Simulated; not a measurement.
The compound is SrCrO3 (Pm-3m).

Symmetry: Pm-3m, No. 221, cubic system. The conventional cell has a = 3.820 Å, b = 3.820 Å, c = 3.820 Å, α = 90.00°, β = 90.00°, γ = 90.00°. Nearest to Sr lie 12 O at 2.70 Å. Nearest to Cr lie 6 O at 1.91 Å. Nearest to O lie 2 Cr at 1.91 Å and 4 Sr at 2.70 Å. Farther neighbours and most contacts between anions are not listed.

```
Sr Cr O
1.0
     0.00000   -3.82000    0.00000
     0.00000    0.00000    3.82000
    -3.82000    0.00000    0.00000
Sr Cr O
1 1 3
Direct
  0.00000 0.00000 0.00000
  0.50000 0.50000 0.50000
  0.50000 0.50000 0.00000
  0.50000 0.00000 0.50000
  0.00000 0.50000 0.50000
```

 The program's search for lower electronic states was switched off, so nothing shows that the state found is the lowest. PAW set soft_2, made with PBE.

A constrained-RPA run (non-magnetic LDA; Cr d, bands v1 to c4, 4×4×4 mesh, medium accuracy) builds 5 functions on bands 6.1 eV wide, with 2.0 electrons in the window. The bare on-site interaction is 16.8 eV and the bare J 0.53 eV.

Estimate U, U′ and J.

On the Cr d shell, U = 2.99 eV (18 % of the bare value), U′ = 2.16 eV, J = 0.40 eV.

The parent state is non-magnetic and the interaction static (zero frequency); U depends on the window and the orbitals, so it belongs to this model alone.

Measured cost: 15 s on 16 threads of Intel Xeon 6975P-C (Granite Rapids), shared host (SCF and constrained RPA, LDA, SrCrO3, 5 atoms, k-mesh 8×8×8, cutoff 420 eV, screening k-mesh 4×4×4).

[Paths, hosts, dates, memory and timing lines, banners, echoed tables and standing remarks are left out of the program output.]

[Logs are printed without paths, hosts, clocks, repeated set-up lines and the standing remarks that a program may print on its own settings, such as how far it seeks lower states.]

[Runs of the session that timed out or met a known fault of the program may be left out.]

[Hosts, paths, dates, database ids (printed as entryN), source tags and the programs' standing remarks are cut or masked in the printed files.]
